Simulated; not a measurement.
Entries from a set of simulations; values are calculated unless marked as measured.

Be2N (built on the sites of a database entry of Ba2N): phonons and vibrational spectra. Symmetry: R-3m, No. 166, trigonal system. The conventional cell has a = 2.648 Å, b = 2.648 Å, c = 12.048 Å, α = 90.00°, β = 90.00°, γ = 120.00°. Nearest to Be lie 3 N at 1.72 Å. Nearest to N lie 6 Be at 1.72 Å. Farther neighbours and most contacts between anions are not listed. The calculation used DFT PBEsol, scalar-relativistic, plane waves, PAW, with cutoff 420 eV, 20×20×20 k-mesh, 4×4×4 q-mesh, Methfessel-Paxton occupations, smearing width 0.15 eV in one of its runs. The space group (within 0.01 Å) is R-3m. The volume per atom is 8.13 Å³, the electronic character is no gap on this mesh and the highest optical mode at the zone centre (no LO-TO term) is 779 cm⁻¹. The lowest optical zone-centre mode is 527 cm⁻¹. The lowest mode on the q mesh (acoustic modes at Γ apart) is -297 cm⁻¹, the highest frequency on the path or at a solved wavevector is 879 cm⁻¹ and for “imaginary modes on the 4×4×4 q mesh” the answer is yes. It took 3 runs, 13 min in all on 8 threads of Intel Xeon Platinum 8488C (Sapphire Rapids), shared host (the runs of this entry). Modes are clearly imaginary (beyond 10i cm⁻¹) at 9 of the 13 irreducible wavevectors, most at q = (0, 0, -0.5) (296.9i cm⁻¹), so this structure is not a minimum of the energy. The optical modes at Γ span 527 to 779 cm⁻¹. The structure was built from a prototype and need not be the compound's stable phase. The program's warnings: eigensolver not converged and vibrations at or below zero. With no gap, or one that is small against the smearing, the frequencies hang on the k mesh and the smearing, most of all near Kohn anomalies. The phonon runs are without spin polarisation, although the cell has an odd electron count. A phonon run warned that its eigensolver left some bands unconverged in a pass. The starting cell was built on a prototype and not taken from a measurement, so the phase need not exist. These are harmonic frequencies at zero temperature: anharmonic shifts, linewidths and thermal expansion are left out.

[Hosts, paths, dates, database ids (printed as entryN), source tags and the programs' standing remarks are cut or masked in the printed files.]
